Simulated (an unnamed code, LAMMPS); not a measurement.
# Glassy 71P2O5-6Al2O3-18BaO-6Fe2O3 (mol %) (100 atoms) in motion, part 2 of 3

Aim: follow glassy 71P2O5-6Al2O3-18BaO-6Fe2O3 (mol %) (100 atoms) for a short time with forces from DFT, then look at structure and electrons in the last frame.

unnamed code; Kohn-Sham DFT, LDA, PAW (set soft_2), plane waves.

The cell: 24 P, 2 Al, 3 Ba, 2 Fe and 69 O. The quench rate of 10 K/ps far exceeds what a furnace or splat quench reaches. The starting topology of bonds comes from the classical model. Without a Hubbard term or exact exchange, open shells on Fe are likely too delocalised. Sampling is at Γ alone, for a cell whose shortest periodic width is 11 Å.

So far. Step 3 (Single point at the start): The r.m.s. force component of 1.3 eV/Å and the pressure of -4.4 GPa set the starting point.

**4. Dynamics at 900 K**

A Nosé–Hoover thermostat steers the temperature while disturbing the dynamics little. The time step is 1.0 fs.

input.yaml reads:

```yaml
crystal:
  lattice:
    - [11.20166, 0.0, 0.0]
    - [0.0, 11.20166, 0.0]
    - [0.0, 0.0, 11.20166]
  atoms:
    [... the 100 atom lines of step 3 ...]
magnetization:
  spin_polarized: true
kpoints:
  mp_grid: { grid: [1, 1, 1] }
hamiltonian:
  xc: lda
scf:
  occupations: { method: fermi_dirac, width: 0.05 }
  lower_state_search: "off"
output:
  forces: true
  stress: true
md:
  timestep: 1.0
  n_steps: 80
  ensemble: nvt_nose_hoover
  temperature: 900
  initial_velocities: maxwell_boltzmann
  seed: 7289
```

The run is started by

```sh
> dft run input.yaml --threads 4 --pin off --max-ram 15872MiB --backend cpu --events-out ev --progress --plain --runs-dir out
```

Numbers of over 12 decimals in the logs are rounded to 6 here.

What it wrote:

```text
Warning: md: disabling space-group detection — thermal motion breaks the input geometry's symmetry, so no spatial operation reduces the k-mesh or symmetrises the density; time reversal is kept, so that k and −k are solved as one point where they differ and the mesh holds both, and exact exchange and, on two spinor components, a DFT+U term hold to it where the run has them: [...]
Warning: output.stress: scf.convergence.dr2_threshold = 1e-7 eV (the SCF's general default) is looser than the 1e-8 eV advised for a printed stress (1e-10 eV for each atom of the cell: 100). What an SCF threshold leaves in a stress goes as its square root, and in the free energy as the threshold itself, and one threshold admits the most on a small cell: [...]
[...]
Crystal: 100 atoms, lattice volume = 1405.553 Å³
Basis set: ecut = 420 eV, 27609 PW (Γ)
Bands: 406, of which v1, the nominal top of the filled ones, is band 301 counted from 1 (300 counted from 0)
Symmetry: 1 space group operations
k-points: 1
[...]
Starting moments: Σ|m| = 10 μB on 2 of 100 sites
[...]
SCF iter   1: F=—  HF=-83079.568447 eV  |F-HF|=—  |Δ(HF+E_count)|=         —  Δρ=1.61e-1 (↑1.61e-1 ↓5.51e-2)  dr2=8.38e2  dr2_m=6.47e1  M=-0.019 μB ∫|m|=0.809 μB  β_m=0.30  ethr=3.10e-3  ⟨swp⟩=12.0  Hψ=5768  notcnv=0  defer=111
[...]
SCF iter  35: F=-82972.345035 eV  HF=-82972.345035 eV  |F-HF|=5.82e-11  |Δ(HF+E_count)|=   5.01e-9  Δρ=6.57e-7 (↑6.57e-7 ↓3.33e-7)  dr2=1.59e-8  dr2_m=1.20e-9  M=-9.961 μB ∫|m|=10.047 μB  ethr=1.66e-11  ⟨swp⟩=5.0  Hψ=2153  notcnv=0
SCF 1 converged in 35 iterations: F = -82972.345035 eV  dr2 = 1.59e-8
[...]
md step     0: t =     0.00 fs  T =   900.0 K  F+E_penalty+E_count = -82972.34503550 eV  E_kin = 11.517066 eV  conserved = -82960.82796959 eV  P_inst = -3.5561 GPa  (35 SCF iters)
[... from here on, the SCF cycles and remarks between the steps are left out ...]
md step     1: t =     1.00 fs  T =   900.9 K  F+E_penalty+E_count = -82972.35733035 eV  E_kin = 11.529077 eV  conserved = -82960.82825301 eV  P_inst = -3.4860 GPa  (15 SCF iters)
md step     2: t =     2.00 fs  T =   892.2 K  F+E_penalty+E_count = -82972.24430472 eV  E_kin = 11.416818 eV  conserved = -82960.82748730 eV  P_inst = -3.3284 GPa  (16 SCF iters)
md step     3: t =     3.00 fs  T =   874.7 K  F+E_penalty+E_count = -82972.01861303 eV  E_kin = 11.193009 eV  conserved = -82960.82562653 eV  P_inst = -3.0988 GPa  (15 SCF iters)
md step     4: t =     4.00 fs  T =   850.9 K  F+E_penalty+E_count = -82971.71076351 eV  E_kin = 10.888180 eV  conserved = -82960.82269207 eV  P_inst = -2.8234 GPa  (15 SCF iters)
md step     5: t =     5.00 fs  T =   824.4 K  F+E_penalty+E_count = -82971.36827594 eV  E_kin = 10.549646 eV  conserved = -82960.81894000 eV  P_inst = -2.5368 GPa  (14 SCF iters)
md step     6: t =     6.00 fs  T =   799.9 K  F+E_penalty+E_count = -82971.05106196 eV  E_kin = 10.236746 eV  conserved = -82960.81499541 eV  P_inst = -2.2784 GPa  (14 SCF iters)
md step     7: t =     7.00 fs  T =   782.3 K  F+E_penalty+E_count = -82970.82119449 eV  E_kin = 10.010638 eV  conserved = -82960.81181885 eV  P_inst = -2.0875 GPa  (13 SCF iters)
md step     8: t =     8.00 fs  T =   775.2 K  F+E_penalty+E_count = -82970.72799251 eV  E_kin = 9.919687 eV  conserved = -82960.81039983 eV  P_inst = -1.9974 GPa  (14 SCF iters)
md step     9: t =     9.00 fs  T =   780.3 K  F+E_penalty+E_count = -82970.79298666 eV  E_kin = 9.984877 eV  conserved = -82960.81130983 eV  P_inst = -2.0306 GPa  (14 SCF iters)
md step    10: t =    10.00 fs  T =   796.4 K  F+E_penalty+E_count = -82971.00128618 eV  E_kin = 10.191481 eV  conserved = -82960.81439267 eV  P_inst = -2.1953 GPa  (13 SCF iters)
md step    11: t =    11.00 fs  T =   819.9 K  F+E_penalty+E_count = -82971.30399607 eV  E_kin = 10.491450 eV  conserved = -82960.81879297 eV  P_inst = -2.4861 GPa  (14 SCF iters)
md step    12: t =    12.00 fs  T =   845.2 K  F+E_penalty+E_count = -82971.63116430 eV  E_kin = 10.815974 eV  conserved = -82960.82333859 eV  P_inst = -2.8857 GPa  (14 SCF iters)
md step    13: t =    13.00 fs  T =   866.8 K  F+E_penalty+E_count = -82971.90960477 eV  E_kin = 11.092812 eV  conserved = -82960.82703167 eV  P_inst = -3.3697 GPa  (15 SCF iters)
md step    14: t =    14.00 fs  T =   880.0 K  F+E_penalty+E_count = -82972.07839028 eV  E_kin = 11.261509 eV  conserved = -82960.82934204 eV  P_inst = -3.9114 GPa  (13 SCF iters)
md step    15: t =    15.00 fs  T =   881.7 K  F+E_penalty+E_count = -82972.09767139 eV  E_kin = 11.282258 eV  conserved = -82960.83017139 eV  P_inst = -4.4849 GPa  (16 SCF iters)
md step    16: t =    16.00 fs  T =   870.4 K  F+E_penalty+E_count = -82971.95109949 eV  E_kin = 11.138589 eV  conserved = -82960.82960525 eV  P_inst = -5.0681 GPa  (15 SCF iters)
md step    17: t =    17.00 fs  T =   846.8 K  F+E_penalty+E_count = -82971.64493517 eV  E_kin = 10.836642 eV  conserved = -82960.82775882 eV  P_inst = -5.6440 GPa  (16 SCF iters)
md step    18: t =    18.00 fs  T =   813.0 K  F+E_penalty+E_count = -82971.20632700 eV  E_kin = 10.403435 eV  conserved = -82960.82478082 eV  P_inst = -6.2005 GPa  (15 SCF iters)
md step    19: t =    19.00 fs  T =   772.4 K  F+E_penalty+E_count = -82970.68069000 eV  E_kin = 9.884116 eV  conserved = -82960.82097873 eV  P_inst = -6.7309 GPa  (14 SCF iters)
md step    20: t =    20.00 fs  T =   729.6 K  F+E_penalty+E_count = -82970.12628590 eV  E_kin = 9.336401 eV  conserved = -82960.81694995 eV  P_inst = -7.2326 GPa  (15 SCF iters)
md step    21: t =    21.00 fs  T =   689.3 K  F+E_penalty+E_count = -82969.60472770 eV  E_kin = 8.821171 eV  conserved = -82960.81348308 eV  P_inst = -7.7043 GPa  (12 SCF iters)
md step    22: t =    22.00 fs  T =   655.7 K  F+E_penalty+E_count = -82969.16881720 eV  E_kin = 8.390581 eV  conserved = -82960.81128259 eV  P_inst = -8.1445 GPa  (13 SCF iters)
md step    23: t =    23.00 fs  T =   631.2 K  F+E_penalty+E_count = -82968.85178121 eV  E_kin = 8.077590 eV  conserved = -82960.81067453 eV  P_inst = -8.5482 GPa  (13 SCF iters)
[...]
md step    73: t =    73.00 fs  T =   849.6 K  F+E_penalty+E_count = -82970.89951138 eV  E_kin = 10.872527 eV  conserved = -82960.81744910 eV  P_inst = -3.8843 GPa  (19 SCF iters)
md step    74: t =    74.00 fs  T =   853.1 K  F+E_penalty+E_count = -82970.92135342 eV  E_kin = 10.916969 eV  conserved = -82960.81779736 eV  P_inst = -4.2921 GPa  (20 SCF iters)
md step    75: t =    75.00 fs  T =   857.7 K  F+E_penalty+E_count = -82970.95784269 eV  E_kin = 10.975924 eV  conserved = -82960.81846037 eV  P_inst = -4.6798 GPa  (19 SCF iters)
md step    76: t =    76.00 fs  T =   862.6 K  F+E_penalty+E_count = -82970.99775610 eV  E_kin = 11.038404 eV  conserved = -82960.81920552 eV  P_inst = -5.0335 GPa  (16 SCF iters)
md step    77: t =    77.00 fs  T =   866.8 K  F+E_penalty+E_count = -82971.02833745 eV  E_kin = 11.091733 eV  conserved = -82960.81992978 eV  P_inst = -5.3397 GPa  (15 SCF iters)
md step    78: t =    78.00 fs  T =   869.2 K  F+E_penalty+E_count = -82971.03719206 eV  E_kin = 11.123545 eV  conserved = -82960.82055669 eV  P_inst = -5.5875 GPa  (15 SCF iters)
md step    79: t =    79.00 fs  T =   869.2 K  F+E_penalty+E_count = -82971.01313656 eV  E_kin = 11.122539 eV  conserved = -82960.82113366 eV  P_inst = -5.7706 GPa  (16 SCF iters)
md step    80: t =    80.00 fs  T =   865.7 K  F+E_penalty+E_count = -82970.94603508 eV  E_kin = 11.078513 eV  conserved = -82960.82164111 eV  P_inst = -5.8854 GPa  (15 SCF iters)
SCF converged after 15 iterations
Magnetization: -9.9904 μB (296.0048 up, 305.9952 down)
Absolute magnetization: 10.0755 μB (∫|ρ↑−ρ↓|, with the PAW one-centre terms)
[...]
Per-site moments (μB) at R_I (Å): [(-0.000171714, 0.601482), (-0.000121962, 0.607240), (-0.00304611, 0.611837), (-0.000165305, 0.588340), (-0.00278727, [...]
Free energy (F): -82970.946035 eV
[...]
Internal energy: -82970.885733 eV  (E = F + TS)
E sigma→0 (E₀):  -82970.915884 eV
Entropy (-TS):   -0.060302 eV (-0.603 meV/atom)
Fermi energy:    3.808609 eV
[...]
--- Forces (eV/Å), atoms counted from 1 ---
  atom   1  P     -0.60086944    -0.82693313    -1.32498374
  atom   2  P     -0.80776092    -1.73083158    -3.33959771
  atom   3  P      0.92220616     3.43269575    -2.93342033
  atom   4  P      1.03962155     0.15718238     0.50183565
  atom   5  P      0.94674305    -0.09489466    -3.10120221
  atom   6  P     -0.26110546    -1.26810221    -1.69487606
  atom   7  P     -1.84631016     1.26104153     0.58442230
  atom   8  P     -0.93707769    -1.98129444     1.30269087
  atom   9  P     -0.34243314     3.87054995     4.28940715
  atom  10  P     -0.11477477    -1.00911610    -0.47110688
  atom  11  P      0.51111396     1.35733233     0.30248501
  atom  12  P     -1.97731154    -0.49729071     0.36143322
  atom  13  P     -1.18720074     2.01310864     0.24469057
  atom  14  P      1.97679394     0.68714433     1.54251043
[...]
atom  99  O     -1.11316115    -0.29607340    -0.75458352
  atom 100  O     -0.51714483     0.06715869    -0.79884754
  max |Σ_I F_I| component: 2.57e-4 eV/Å
--- Stress (GPa, compression-positive) ---
       -8.598491      -0.038732       1.297357
       -0.038732      -4.116096      -0.362802
        1.297356      -0.362802      -7.492694
  P = ⅓ Tr σ = -6.7358 GPa (-67.358 kbar)
--- MD trajectory: 80 steps, t = 0.0 → 80.0 fs ---
  final state: T = 865.7 K   F+E_penalty+E_count = -82970.94603508 eV   E_kin = 11.078513 eV
  conserved energy: peak-to-peak 1.977e-2 eV (1.977e-4 eV/atom) over 80.0 fs
```

Elapsed: 52 min, on 4 threads of Arm Neoverse V2, shared host; peak memory 3.1 GiB.

The program notes that the SCF threshold is loose for the stress and it switched symmetry off.

Rows from the run:

```csv
time (fs),T (K),potential (meV/atom),conserved (meV/atom)
0.0,900,0.0,0.00
5.0,824,9.8,0.09
11.0,820,10.4,0.09
16.0,870,3.9,-0.02
21.0,689,27.4,0.14
27.0,616,36.9,0.11
32.0,638,34.5,0.11
37.0,699,27.3,0.13
43.0,858,7.6,0.02
48.0,830,12.2,0.09
53.0,780,19.4,0.10
59.0,777,20.8,0.09
64.0,808,17.8,0.08
69.0,847,13.9,0.07
75.0,858,13.9,0.10
80.0,866,14.0,0.06
```

Mean square displacement from the first frame to the last: P 0.055 Å², Al 0.12 Å², Ba 0.045 Å², Fe 0.046 Å², O 0.18 Å².

Table of mean square displacement by time lag:

```csv
time lag (fs),Al (Å²),Ba (Å²),Fe (Å²),O (Å²),P (Å²)
1.0,6.0e-5,9.7e-6,2.4e-5,1.2e-4,7.0e-5
2.0,2.4e-4,3.9e-5,9.6e-5,4.8e-4,2.8e-4
4.0,9.4e-4,1.6e-4,3.8e-4,0.00188,0.00110
5.0,0.00146,2.5e-4,5.8e-4,0.00290,0.00170
7.0,0.00280,4.8e-4,0.00111,0.00552,0.00324
9.0,0.00452,8.0e-4,0.00178,0.00880,0.00514
10.0,0.00552,9.9e-4,0.00217,0.0106,0.00620
12.0,0.00774,0.00143,0.00302,0.0147,0.00847
14.0,0.0103,0.00196,0.00397,0.0190,0.0109
15.0,0.0116,0.00225,0.00447,0.0213,0.0121
17.0,0.0145,0.00290,0.00554,0.0259,0.0145
18.0,0.0161,0.00326,0.00610,0.0283,0.0157
20.0,0.0193,0.00403,0.00726,0.0330,0.0181
22.0,0.0228,0.00489,0.00846,0.0377,0.0204
23.0,0.0246,0.00535,0.00908,0.0401,0.0216
25.0,0.0284,0.00633,0.0103,0.0448,0.0238
27.0,0.0325,0.00740,0.0116,0.0494,0.0259
28.0,0.0345,0.00796,0.0123,0.0517,0.0269
30.0,0.0389,0.00915,0.0135,0.0563,0.0289
31.0,0.0411,0.00977,0.0142,0.0586,0.0299
33.0,0.0457,0.0111,0.0155,0.0632,0.0317
35.0,0.0505,0.0124,0.0167,0.0677,0.0333
36.0,0.0529,0.0131,0.0173,0.0699,0.0340
38.0,0.0578,0.0146,0.0185,0.0743,0.0353
40.0,0.0628,0.0161,0.0197,0.0786,0.0364
```

Over the second half of 80 fs the temperature averages 824 K with swings of 34 K r.m.s. The conserved energy stays within 0.20 meV/atom, peak to peak. From first frame to last O has the largest mean square displacement, 0.18 Å² at the end; the farthest move is 0.82 Å. The count of bonds goes from 131 in the first frame to 132 in the last, by one set of cutoffs: 1 pairs passed out of them and 2 came within. The run spans 0.08 ps, too short for its means to be equilibrium values.

**5. Local order late in the run**

The g(r) is a mean over the second half; what follows it is taken at the last frame.

Bonds before and after, by the cutoffs listed below:

```csv
pair,bonds before,bonds after,mean before (Å),mean after (Å),spread before (Å),spread after (Å)
O-P,96,96,1.534,1.573,0.034,0.085
O-Ba,17,18,2.834,2.740,0.228,0.230
O-Al,9,9,1.886,1.845,0.101,0.099
O-Fe,9,9,1.967,1.915,0.088,0.122
```

Density 2.86 g/cm³, 14.06 Å³ an atom.

Mean of 15 frames. Pair distribution functions g(r), in bins of 0.2 Å:

```csv
r (Å),total,O-O,O-P,O-Ba,O-Al,O-Fe,P-P
1.30,0.03,0.00,0.08,0.00,0.00,0.00,0.00
1.50,3.35,0.00,10.14,0.00,0.00,0.00,0.00
1.70,1.13,0.00,3.13,0.00,1.69,1.75,0.00
1.90,0.39,0.00,0.13,0.00,8.32,4.30,0.00
2.10,0.10,0.00,0.00,0.00,0.51,3.27,0.00
2.30,0.30,0.57,0.00,0.39,0.31,0.27,0.00
2.50,1.88,3.75,0.00,1.69,0.36,0.56,0.00
2.70,0.93,1.71,0.04,2.44,0.00,0.08,0.00
2.90,0.54,0.83,0.10,1.02,0.00,0.00,1.25
3.10,0.94,1.02,0.44,0.96,0.00,0.00,3.79
3.30,0.77,0.64,0.87,0.33,0.05,0.38,0.52
3.50,0.82,0.69,1.08,0.85,0.50,0.63,0.04
3.70,1.06,0.72,1.60,0.87,1.17,2.59,0.18
3.90,1.23,0.74,2.03,0.79,1.48,1.48,0.54
4.10,1.17,0.81,1.65,1.04,3.07,1.35,0.76
4.30,0.94,0.80,0.93,0.83,1.72,1.52,1.47
4.50,1.07,1.19,0.81,1.42,1.34,1.15,1.39
4.70,1.06,1.34,0.59,1.42,0.70,0.99,1.48
4.90,1.21,1.48,0.83,1.81,0.84,0.24,1.29
5.10,1.01,1.09,0.82,1.23,0.41,0.99,1.63
5.30,1.02,1.06,0.96,1.23,0.46,1.03,1.03
5.50,0.99,0.98,1.05,0.65,1.08,0.89,1.12
```

Bonds by pair of elements; cutoffs follow the first minimum of g(r), held within bounds set by covalent radii, and pairs that aren't listed don't count as bonded:

```csv
pair A-B,cutoff (Å),bonds,mean length (Å),spread (Å),shortest (Å),B about A,A about B
O-P,2.11,96,1.57,0.085,1.42,1.39,4
O-Ba,3.29,18,2.74,0.23,2.39,0.261,6
O-Al,2.23,9,1.84,0.099,1.71,0.13,4.5
O-Fe,2.38,9,1.92,0.122,1.74,0.13,4.5
```

How many atoms have how many bonded neighbours:

```csv
element,mean,1,2,3,4,5,6,7
Al,4.5,0,0,0,1,1,0,0
Ba,6,0,0,0,0,1,1,1
Fe,4.5,0,0,0,1,1,0,0
O,1.91,11,53,5,0,0,0,0
P,4,0,0,0,24,0,0,0
```

Bond angles (no mean is given where the spread exceeds 20°):

```csv
angle,count,mean (°),spread (°)
O-P-O,144,109,8.9
O-Ba-O,46,-,-
P-O-P,27,145,14.2
Ba-O-P,19,-,-
O-Al-O,16,-,-
```

Oxygen atoms by the number of network formers (Si, P, Ge, B, Al, As, Ga) bound to them:

```csv
network formers bound to O,O atoms,per cent
0,0,0
1,33,47.8
2,36,52.2
```

Network units: each former by its oxygen neighbours and how many of them bridge to another former:

```csv
former,O neighbours,bridging O,atoms
P,4,1,1
P,4,2,9
P,4,3,12
P,4,4,2
Al,4,4,1
Al,5,5,1
```

Bond length by coordination (bonds to H left out):

```csv
element,coordination,atoms,mean bond length (Å)
Al,4,1,1.82
Al,5,1,1.86
Ba,5,1,2.66
Ba,6,1,2.78
Ba,7,1,2.77
Fe,4,1,1.92
Fe,5,1,1.91
O,1,11,1.49
O,2,53,1.75
O,3,5,2.16
```

Rings of the network by King's shortest-path rule, up to 12 atoms, one path for each pair of neighbours; H, halogens, alkali and alkaline-earth atoms are left out, and the last column divides by all other atoms, bonded or not:

```csv
ring size (atoms),rings,per network atom
8,1,0.01
10,5,0.052
12,6,0.062
```

For some of the pairs, g(r) has its first main peak near 2.5 Å (O-O), 1.5 Å (O-P), 2.7 Å (O-Ba), 1.8 Å (O-Al), 2.0 Å (O-Fe) and 3.1 Å (P-P). By these cutoffs 50 % of Al atoms have 4 and as many 5, 50 % of Fe atoms have 4 and as many 5 and 77 % of O atoms have 2 bonded neighbours. The O-P-O angle averages 109° with a spread of 9°. Counting bonds to P and Al alone, not to Fe, 52 % of the oxygens join two of these atoms and 48 % one. The commonest P unit has 4 oxygens, 3 of them shared with other formers (12 of 24 atoms). Rings of 12 atoms are the most common (50 % of those counted); sizes run from 8 to 12, where the search stops.

[end of part 2 of 3]

[Logs are printed without paths, hosts, clocks, repeated set-up lines and the standing remarks that a program may print on its own settings, such as how far it seeks lower states.]

[Hosts, paths, dates, database ids (printed as entryN), source tags and the programs' standing remarks are cut or masked in the printed files.]
